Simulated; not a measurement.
# The 1T-NiTe2 bilayer (AA) between two gates

How do the bands of the 1T-NiTe2 bilayer (AA) follow a displacement field between two gates?

Main program and level: unnamed code; plane-wave DFT, PBE-D3(BJ), built-in PAW.

## 1. The starting structure

The cell holds 6 atoms: 4 Te and 2 Ni. Its edges and angles: a = 3.780 Å, b = 3.780 Å, c = 47.608 Å, α = 90.0°, β = 90.0°, γ = 120.0°. Regions: layer 1: 1T-NiTe2, 3 atoms (2 Te and 1 Ni); layer 2: 1T-NiTe2, 3 atoms (2 Te and 1 Ni). Vacuum lies along c.

## 2. Relaxing the slab

The starting cell is a guess, so the in-plane lattice and the atoms are relaxed first, with the slab cut off from its images along the normal.

Contents of input.yaml:

```yaml
crystal:
  lattice:
    - [3.78, 0.0, 0.0]
    - [-1.89, 3.2735760263, 0.0]
    - [0.0, 0.0, 47.6079233207]
  atoms:
    - { symbol: Te, position: [0.6666666667, 0.3333333333, 0.4127464218] }
    - { symbol: Ni, position: [0.0, 0.0, 0.4390441627] }
    - { symbol: Te, position: [0.3333333333, 0.6666666667, 0.4653419035] }
    - { symbol: Te, position: [0.6666666667, 0.3333333333, 0.5346580965] }
    - { symbol: Ni, position: [0.0, 0.0, 0.5609558373] }
    - { symbol: Te, position: [0.3333333333, 0.6666666667, 0.5872535782] }
  periodic: [true, true, false]
kpoints:
  mp_grid: { grid: [12, 12, 1] }
hamiltonian:
  xc: pbe
  dispersion: d3bj
scf:
  occupations: { method: fermi_dirac, width: 0.05 }
  convergence: { dr2_threshold: 1.0e-09 }
relax:
  f_tol: 0.004
  max_steps: 90
  cell: {}
output:
  write_potential: true
  write_density: true
  volumetric_format: npy
```

Launch:

```
$ dft run input.yaml --threads 4 --pin off --max-ram 16384MiB --backend cpu --events-out ev --progress --plain --runs-dir out
```

Numbers of over 12 decimals in the logs are rounded to 6 here.

What it wrote:

```text
Warning: relax.cell: scf.convergence.dr2_threshold = 1e-9 eV is looser than the 1.79008263972e-10 eV advised for a relaxation that steers and ends on the stress (1e-10 eV for each atom of the cell: 6, times the square of relax.cell.stress_2d_tol = 0.05 N/m over 18.3 Å (the atoms' height at the walk's start and 5 Å past either face), 2.731e-2 GPa, over a crystal's default 0.05). What an SCF threshold leaves in a stress goes as its square root, and in the free energy as the threshold itself, and one threshold admits the most on a small cell: [figures from the program's tests cut] Set scf.convergence.dr2_threshold to 1.79008263972e-10 eV or tighter. [rest of the remark cut]
Engine: dft, aarch64-unknown-linux-gnu
Pseudopotentials: kind: paw
Pseudopotential: Te, paw, valence charge 16, recommended cutoff 420 eV (normal), Te.paw
Pseudopotential: Ni, paw, valence charge 18, recommended cutoff 420 eV (normal), Ni.paw
Functional definition: PBE
  parameter kappa = 0.804
  parameter beta = 0.066725
  exchange = pbe_x(kappa = kappa, mu = beta*pi^2/3)
  correlation = pbe_c(beta = beta)
Crystal: 6 atoms, lattice volume = 589.106 Å³
Basis set: ecut = 420 eV, 11571 PW (Γ), exchange–correlation on 54×54×640 points (8 copies of the dense FFT grid, shifted against one another)
Bands: 60, of which v1, the nominal top of the filled ones, is band 50 counted from 1 (49 counted from 0)
Symmetry: 12 space group operations
Space group: P-3m1 (ITA 164), of the structure as read, at distance tolerance 8.4e-5 Å
k-points: 19 of 144
Non-local potential: Te, projectors of the file, l = 0: 2, l = 1: 2, l = 2: 2, l = 3: 2
Non-local potential: Ni, projectors of the file, l = 0: 3, l = 1: 2, l = 2: 3, l = 3: 1
PAW form: soft (Blöchl's): semilocal exchange-correlation on the pseudo side does not see the compensation charge
PAW one-centre angular grid: Te, 590 points (default); XC on 64 Gauss nodes
PAW one-centre angular grid: Ni, 590 points (default); XC on 64 Gauss nodes
Initial density: superposition of atomic densities (neutral atoms: chi_scale 0, normalization atom), corrected by the library's trained network
Initial wavefunctions: pseudopotential atomic-orbital guess
Functional: x = pbe(κ = 0.804, μ = 0.219515), c = pbe(β = 0.066725)
SCF iter   1: F=—  HF=-39602.431913 eV  |F-HF|=—  |Δ(HF+E_count)|=         —  Δρ=1.75e-3  dr2=2.22e-2  ethr=1.77e-3  ⟨swp⟩=16.8  Hψ=7210  notcnv=0  defer=20
preconditioner: auto → LDOS  [metal: Δε(μ)=0.027 eV  Ē_g=8.049 eV  σ=0.050 eV  W_gap=0.13  n_scr=96 (ndim 8)  ℏωp=10.1 eV  f_vac=0.744  D(μ)=3.82/eV (n_scr^D=16)  β→1.0]
SCF iter   2: F=—  HF=-39602.423078 eV  |F-HF|=—  |Δ(HF+E_count)|=   8.84e-3  Δρ=9.89e-4  dr2=4.00e-3  ethr=2.22e-5  ⟨swp⟩=4.3  Hψ=3143  notcnv=0  defer=35
SCF iter   3: F=—  HF=-39602.423463 eV  |F-HF|=—  |Δ(HF+E_count)|=   3.85e-4  Δρ=6.37e-4  dr2=1.96e-3  ethr=4.00e-6  ⟨swp⟩=3.2  Hψ=2082  notcnv=0  defer=35
SCF iter   4: F=—  HF=-39602.423322 eV  |F-HF|=—  |Δ(HF+E_count)|=   1.41e-4  Δρ=1.93e-4  dr2=3.12e-4  ethr=1.96e-6  ⟨swp⟩=2.0  Hψ=1406  notcnv=0  defer=35
SCF iter   5: F=—  HF=-39602.423288 eV  |F-HF|=—  |Δ(HF+E_count)|=   3.41e-5  Δρ=7.41e-5  dr2=3.39e-5  ethr=3.12e-7  ⟨swp⟩=2.2  Hψ=1745  notcnv=0  defer=35
SCF iter   6: F=—  HF=-39602.423281 eV  |F-HF|=—  |Δ(HF+E_count)|=   6.90e-6  Δρ=1.41e-5  dr2=1.57e-6  ethr=3.39e-8  ⟨swp⟩=3.0  Hψ=1776  notcnv=0  defer=35
SCF iter   7: F=—  HF=-39602.423332 eV  |F-HF|=—  |Δ(HF+E_count)|=   5.12e-5  Δρ=1.30e-5  dr2=7.38e-7  ethr=1.57e-9  ⟨swp⟩=3.0  Hψ=2291  notcnv=0  defer=35
SCF iter   8: F=—  HF=-39602.423332 eV  |F-HF|=—  |Δ(HF+E_count)|=   9.66e-8  Δρ=1.57e-6  dr2=2.43e-8  ethr=7.38e-10  ⟨swp⟩=2.7  Hψ=1840  notcnv=0  defer=35
SCF iter   9: F=—  HF=-39602.423333 eV  |F-HF|=—  |Δ(HF+E_count)|=   3.10e-7  Δρ=6.49e-7  dr2=2.02e-9  ethr=2.43e-11  ⟨swp⟩=3.2  Hψ=2389  notcnv=0  defer=35
SCF iter  10: F=-39602.423333 eV  HF=-39602.423333 eV  |F-HF|=5.28e-9  |Δ(HF+E_count)|=   1.26e-7  Δρ=3.83e-7  dr2=6.86e-10  ethr=1.00e-12  ⟨swp⟩=11.8  Hψ=8097  notcnv=0
SCF 1 converged in 10 iterations: F = -39602.423333 eV  dr2 = 6.86e-10
  greatest PAW one-centre occupation: 1.001 electrons in one spin orbital (limit 2), on the Ni atom at site 4 (counted from 0), in its partial waves of l = 1
relax step   1: F+E_penalty+E_count = -39602.42333274 eV  Δ(F+E_penalty+E_count) = +0.000e0 eV  max|allowed force component| = 1.071e0 eV/Å  Δτ_max = 0.0000 Å  P = +4.187 N/m  Ω = 589.106 Å³  fix = [c, alpha, beta]  reactions: c +0.000 N/m  (10 SCF iters, accepted)
Crystal: 6 atoms, lattice volume = 586.528 Å³
Basis set: ecut = 420 eV, 11511 PW (Γ), exchange–correlation on 54×54×640 points (8 copies of the dense FFT grid, shifted against one another)
Initial density: handed on by an earlier stage of this run
Initial wavefunctions: those handed on with the density
iter 1 solved again at ethr=7.79e-5 eV; its pass at ethr=3.10e-3 eV (dr2=7.79e-2 eV) is discarded
SCF iter   1: F=—  HF=-39602.663375 eV  |F-HF|=—  |Δ(HF+E_count)|=         —  Δρ=6.29e-3  dr2=7.65e-2  ethr=7.79e-5  ⟨swp⟩=4.6  Hψ=6850  notcnv=0
preconditioner: auto → LDOS  [metal: Δε(μ)=0.034 eV  Ē_g=7.761 eV  σ=0.050 eV  W_gap=0.17  n_scr=84 (ndim 8)  ℏωp=10.2 eV  f_vac=0.740  D(μ)=4.80/eV (n_scr^D=18)  β→1.0]
SCF iter   2: F=—  HF=-39602.669586 eV  |F-HF|=—  |Δ(HF+E_count)|=   6.21e-3  Δρ=1.66e-3  dr2=1.18e-2  ethr=7.65e-5  ⟨swp⟩=4.3  Hψ=2556  notcnv=0
SCF iter   3: F=—  HF=-39602.667153 eV  |F-HF|=—  |Δ(HF+E_count)|=   2.43e-3  Δρ=1.09e-3  dr2=5.29e-3  ethr=1.18e-5  ⟨swp⟩=3.1  Hψ=2685  notcnv=0
SCF iter   4: F=—  HF=-39602.666956 eV  |F-HF|=—  |Δ(HF+E_count)|=   1.97e-4  Δρ=1.50e-4  dr2=1.07e-4  ethr=5.29e-6  ⟨swp⟩=2.9  Hψ=1873  notcnv=0
SCF iter   5: F=—  HF=-39602.666974 eV  |F-HF|=—  |Δ(HF+E_count)|=   1.77e-5  Δρ=2.95e-4  dr2=3.33e-4  ethr=1.07e-7  ⟨swp⟩=3.9  Hψ=2736  notcnv=0
SCF iter   6: F=—  HF=-39602.666948 eV  |F-HF|=—  |Δ(HF+E_count)|=   2.55e-5  Δρ=5.61e-5  dr2=1.75e-5  ethr=1.07e-7  ⟨swp⟩=3.8  Hψ=2600  notcnv=0  defer=3
SCF iter   7: F=—  HF=-39602.666938 eV  |F-HF|=—  |Δ(HF+E_count)|=   1.01e-5  Δρ=2.25e-5  dr2=2.42e-6  ethr=1.75e-8  ⟨swp⟩=2.6  Hψ=2049  notcnv=0  defer=3
SCF iter   8: F=—  HF=-39602.666999 eV  |F-HF|=—  |Δ(HF+E_count)|=   6.05e-5  Δρ=1.38e-5  dr2=8.43e-7  ethr=2.42e-9  ⟨swp⟩=2.5  Hψ=1633  notcnv=0  defer=3
SCF iter   9: F=—  HF=-39602.666998 eV  |F-HF|=—  |Δ(HF+E_count)|=   2.59e-7  Δρ=3.88e-6  dr2=7.13e-8  ethr=8.43e-10  ⟨swp⟩=2.0  Hψ=1494  notcnv=0  defer=4
SCF iter  10: F=—  HF=-39602.666999 eV  |F-HF|=—  |Δ(HF+E_count)|=   4.96e-7  Δρ=5.26e-7  dr2=1.12e-9  ethr=7.13e-11  ⟨swp⟩=2.5  Hψ=1954  notcnv=0  defer=4
[...]
relax step   5: F+E_penalty+E_count = -39602.76218142 eV  Δ(F+E_penalty+E_count) = -4.306e-3 eV  max|allowed force component| = 4.936e-2 eV/Å  Δτ_max = 0.0433 Å  P = +0.392 N/m  Ω = 592.350 Å³  energy of the carried Pulay correction = -1.712e-4 eV  fix = [c, alpha, beta]  reactions: c +0.000 N/m  (10 SCF iters, accepted)
[...]
relax step   6: F+E_penalty+E_count = -39602.76277349 eV  Δ(F+E_penalty+E_count) = -5.921e-4 eV  max|allowed force component| = 5.053e-3 eV/Å  Δτ_max = 0.0041 Å  P = -0.002 N/m  Ω = 593.676 Å³  energy of the carried Pulay correction = -2.409e-4 eV  fix = [c, alpha, beta]  reactions: c -0.000 N/m  (8 SCF iters, accepted)
[...]
relax step   7: F+E_penalty+E_count = -39602.76277406 eV  Δ(F+E_penalty+E_count) = -5.723e-7 eV  max|allowed force component| = 1.522e-3 eV/Å  Δτ_max = 0.0010 Å  P = +0.006 N/m  Ω = 593.760 Å³  energy of the carried Pulay correction = -2.453e-4 eV  fix = [c, alpha, beta]  reactions: c +0.000 N/m  (5 SCF iters, accepted)
Initial wavefunctions: pseudopotential atomic-orbital guess (no wavefunctions were taken with the density)
iter 1 solved again at ethr=1.90e-6 eV; its pass at ethr=3.10e-3 eV (dr2=1.90e-3 eV) is discarded
SCF iter   1: F=—  HF=-39602.758736 eV  |F-HF|=—  |Δ(HF+E_count)|=         —  Δρ=8.20e-5  dr2=1.11e-6  ethr=1.90e-6  ⟨swp⟩=5.5  Hψ=10957  notcnv=0
eigensolver tolerance schedule: the retry pair's looser diagonalisation over-reported the residual by 1713.43 of it (diagonalisation noise at an unbounded share of the residual, at the tolerance the schedule requests for it); recorded, not acted on — ethr = c·dr2/N_el stays at c = 1.0e-1
preconditioner: auto → LDOS  [metal: Δε(μ)=0.008 eV  Ē_g=7.904 eV  σ=0.050 eV  W_gap=0.04  n_scr=96 (ndim 8)  ℏωp=10.1 eV  f_vac=0.752  D(μ)=4.11/eV (n_scr^D=16)  β→1.0]
SCF iter   2: F=—  HF=-39602.763011 eV  |F-HF|=—  |Δ(HF+E_count)|=   4.27e-3  Δρ=6.79e-6  dr2=5.15e-7  ethr=1.11e-9  ⟨swp⟩=5.0  Hψ=4062  notcnv=0  defer=5
SCF iter   3: F=—  HF=-39602.762991 eV  |F-HF|=—  |Δ(HF+E_count)|=   1.94e-5  Δρ=1.29e-5  dr2=6.61e-7  ethr=5.15e-10  ⟨swp⟩=3.0  Hψ=2471  notcnv=0  defer=6
SCF iter   4: F=—  HF=-39602.762994 eV  |F-HF|=—  |Δ(HF+E_count)|=   2.37e-6  Δρ=3.44e-6  dr2=6.05e-8  ethr=5.15e-10  ⟨swp⟩=2.1  Hψ=1527  notcnv=0  defer=6
SCF iter   5: F=—  HF=-39602.763011 eV  |F-HF|=—  |Δ(HF+E_count)|=   1.77e-5  Δρ=1.64e-6  dr2=1.06e-8  ethr=6.05e-11  ⟨swp⟩=3.1  Hψ=1714  notcnv=0  defer=6
iter 6 met the thresholds in force, and the SCF goes on: an eigenvalue changes by 3.94 meV, over its tolerance of 1.06 meV (output.eigenvalues, Limitations)
SCF iter   6: F=-39602.763012 eV  HF=-39602.763012 eV  |F-HF|=5.62e-8  |Δ(HF+E_count)|=   5.43e-7  Δρ=1.99e-7  dr2=4.66e-10  ethr=1.00e-12  ⟨swp⟩=19.7  Hψ=10150  notcnv=0
iter 7 met the thresholds in force, and the SCF goes on: an eigenvalue changes by 2.57 meV, over its tolerance of 1.09 meV (output.eigenvalues, Limitations)
SCF iter   7: F=-39602.763012 eV  HF=-39602.763012 eV  |F-HF|=4.19e-8  |Δ(HF+E_count)|=   1.53e-8  Δρ=3.48e-7  dr2=4.94e-10  ethr=1.00e-12  ⟨swp⟩=9.6  Hψ=7784  notcnv=0
Mixer restart at iter 7: flushing history
SCF iter   8: F=-39602.763012 eV  HF=-39602.763012 eV  |F-HF|=6.11e-8  |Δ(HF+E_count)|=   4.68e-8  Δρ=3.58e-6  dr2=6.23e-8  ethr=1.00e-12  ⟨swp⟩=3.1  Hψ=2204  notcnv=0  κ⁻¹=1.0e0(r=1)
SCF iter   9: F=-39602.763012 eV  HF=-39602.763012 eV  |F-HF|=4.07e-10  |Δ(HF+E_count)|=   5.57e-9  Δρ=6.69e-8  dr2=1.98e-10  ethr=1.00e-12  ⟨swp⟩=11.4  Hψ=8196  notcnv=0
SCF 8 converged in 9 iterations: F = -39602.763012 eV  dr2 = 1.98e-10
relax step   8: F+E_penalty+E_count = -39602.76301186 eV  Δ(F+E_penalty+E_count) = -2.378e-4 eV  max|allowed force component| = 1.500e-3 eV/Å  Δτ_max = 0.0000 Å  P = +0.004 N/m  Ω = 593.760 Å³  fix = [c, alpha, beta]  reactions: c +0.000 N/m  stress off target by 3.97e-3 N/m on what of the cell is left free  SCF on the basis re-selected at this cell (its energy is not comparable with the rows above)  (9 SCF iters)
basis re-selected at this cell: Δ(F+E_penalty+E_count) = -2.378e-4 eV, ΔP = -0.002 N/m vs the last step (what re-selecting the basis moved, of the pressure what is left beyond the Pulay correction that the steps carried, after the strain that the cell walked since its last selection, with what the two solves' SCF thresholds leave and, on support functions, any second-order correction that the steps lacked; it is no m [...]
WARN: The output density's exchange-correlation potential varies sharply where the density is thin. Do not read a vacuum level from v_tot or v_xc, or from such a field of the output density. On a cell that repeats whose density bears no net charge and no dipole along the vacuum's axis use v_es (v_loc + v_h of the components); under efield.dipole_correction with no amplitude use v_es + v_field, which holds any externa [...]
SCF converged after 9 iterations
an eigenvalue changed by more than its tolerance at an iteration that met the thresholds in force, so the SCF went on 2 times, its first undamped step at iteration 7: the last check found none over its tolerance
Free energy (F): -39602.763012 eV
Harris-Foulkes:  -39602.763012 eV  (|F-HF|=4.07e-10)
Internal energy: -39602.729149 eV  (E = F + TS)
E sigma→0 (E₀):  -39602.746080 eV
Entropy (-TS):   -0.033863 eV (-5.644 meV/atom)
Fermi energy:    -4.546603 eV
--- Per-component energies (eV) ---
  E_band       = -3321.054187
  E_kinetic    = 1292.499723
  E_local      = -638600.989889  (includes V_loc(G=0)·N_el)
  E_nonlocal   = 33.450286
  E_hartree    = 318584.802585
  E_xc         = -668.023875
  E_vxc        = -637.045746  (∫ρ·V_xc dr)
  E_paw        = -21913.426022  (= ΣΔE_a)
  E_vpaw       = -2578.580930  (= ΣTr[D̂ρ^β])
  E_aug_tail   = 0.000178  (compensation charges beyond the density's cutoff)
  E_ewald      = 301671.388916
  E_disp       = -2.431050  (pairwise vdW)
  E_smearing   = -0.033863  (= −TS)
  E_closure    = 0.000000  (closes the sum)
  Σ components = -39602.763012   (vs F -39602.763012, Δ=0.00e0)
--- Forces (eV/Å), atoms counted from 1 ---
  atom   1  Te    -0.00000000    -0.00000000    -0.00006068
  atom   2  Ni     0.00000000    -0.00000000    -0.00107470
  atom   3  Te     0.00000000     0.00000000     0.00150033
  atom   4  Te     0.00000000    -0.00000000    -0.00150033
  atom   5  Ni     0.00000000     0.00000000     0.00107470
  atom   6  Te     0.00000000     0.00000000     0.00006068
  max |Σ_I F_I| component: 9.49e-20 eV/Å
--- 2D stress c σ (N/m, compression-positive) ---
        0.003972       0.000000       0.000000
       -0.000000       0.003972       0.000000
        0.000000       0.000000       0.000000
  P = ½ c Tr σ = 0.0040 N/m
--- Band table (eV; the first three rows and the last of 19) ---
  k-point 0: bands = [... 46 lower, -4.5168, -4.1264, -4.1264, -3.3501, -3.1850, -3.1850, -2.8284, -2.8284, ... 6 higher]
  k-point 1: bands = [... 46 lower, -4.7206, -4.6442, -4.2880, -3.7011, -3.2635, -3.2289, -3.0619, -2.7941, ... 6 higher]
  k-point 2: bands = [... 46 lower, -5.1656, -5.0830, -4.7137, -4.6455, -3.9927, -3.3453, -2.9559, -2.7481, ... 6 higher]
  k-point 18: bands = [... 46 lower, -6.3098, -6.3098, -6.0859, -6.0859, -4.6364, -4.6364, -3.2414, -3.2414, ... 6 higher]
  the weakly bound empty levels are not read free of the cell's end (no_gap_told)
--- Relaxed structure (7 steps of the walk, 7 accepted, 1 SCFs on fresh bases) ---
  F+E_penalty+E_count = -39602.76301186 eV   max|allowed force component| = 1.500e-3 eV/Å   (the final SCF, on the basis selected at the relaxed cell)
  cell:  # Å, volume = 593.7600 Å³
    - [3.794902, 0, 0]
    - [-1.897451, 3.286481, 0]
    - [0, 0, 47.6079233207]
  atoms:
    - { symbol: Te, position: [0.666667, 0.333333, 0.416928] }
    - { symbol: Ni, position: [0, 0, 0.445549] }
    - { symbol: Te, position: [0.333333, 0.666667, 0.473093] }
    - { symbol: Te, position: [0.666667, 0.333333, 0.526907] }
    - { symbol: Ni, position: [0, 0, 0.554451] }
    - { symbol: Te, position: [0.333333, 0.666667, 0.583072] }
```

Wall time 99 s (4 threads of Arm Neoverse V1, shared host); peak memory 1.5 GiB.

This run has no spin polarisation, although Ni can carry a moment.

Step by step:

| step | energy less that of the first step (eV) | largest force component (eV/Å) | volume (Å³) |
| --- | --- | --- | --- |
| 1 | 0.0000 | 1.0705 | 589.11 |
| 2 | -0.2437 | 0.2658 | 586.53 |
| 3 | -0.3258 | 0.1569 | 582.40 |
| 4 | -0.3345 | 0.0788 | 585.39 |
| 5 | -0.3388 | 0.0494 | 592.35 |
| 6 | -0.3394 | 0.0051 | 593.68 |
| 7 | -0.3394 | 0.0015 | 593.76 |
| 8* | -0.3397 | 0.0015 | 593.76 |

Relaxation steps marked * repeat the geometry before them on a plane-wave basis chosen anew for their cell, so energy and pressure can jump there.

Forces are held to the 12 operations that the run works with; a distortion that breaks them can't arise in this run.

| cell as run | before | after | change |
| --- | --- | --- | --- |
| a (Å) | 3.780 | 3.795 | +0.4 % |
| b (Å) | 3.780 | 3.795 | +0.4 % |

The atoms that moved most (Å, along periodic axes as changes of fractional coordinates times the final cell, across vacuum about the mean position):

| atom | dx | dy | dz | length |
| --- | --- | --- | --- | --- |
| Te3 | 0.000 | 0.000 | 0.369 | 0.369 |
| Te4 | 0.000 | 0.000 | -0.369 | 0.369 |
| Ni5 | 0.000 | 0.000 | -0.310 | 0.310 |
| Ni2 | 0.000 | 0.000 | 0.310 | 0.310 |
| Te1 | 0.000 | 0.000 | 0.199 | 0.199 |
| Te6 | 0.000 | 0.000 | -0.199 | 0.199 |

Final coordinates:

```xyz
6
Lattice="3.7949 0.0000 0.0000 -1.8975 3.2865 0.0000 0.0000 0.0000 47.6079" Properties=species:S:1:pos:R:3
Te    1.8975    1.0955   19.8491
Ni    0.0000    0.0000   21.2117
Te    0.0000    2.1910   22.5230
Te    1.8975    1.0955   25.0849
Ni    0.0000    0.0000   26.3962
Te    0.0000    2.1910   27.7589
```

Numbers from this step:

| Quantity | Value |
| --- | --- |
| energy at zero smearing | -39602.7461 eV |

The lattice constant a goes from 3.780 to 3.795 Å.

(Continued in part 2 of 3.)

[Logs are printed without paths, hosts, clocks, repeated set-up lines and the standing remarks that a program may print on its own settings, such as how far it seeks lower states.]

[Hosts, paths, dates, database ids (printed as entryN), source tags and the programs' standing remarks are cut or masked in the printed files.]

[Maps of the electrostatic potential energy from the program leave out the sawtooth potential of an applied field or a dipole correction, so their vacuum need not be flat; planar profiles and work functions include it.]
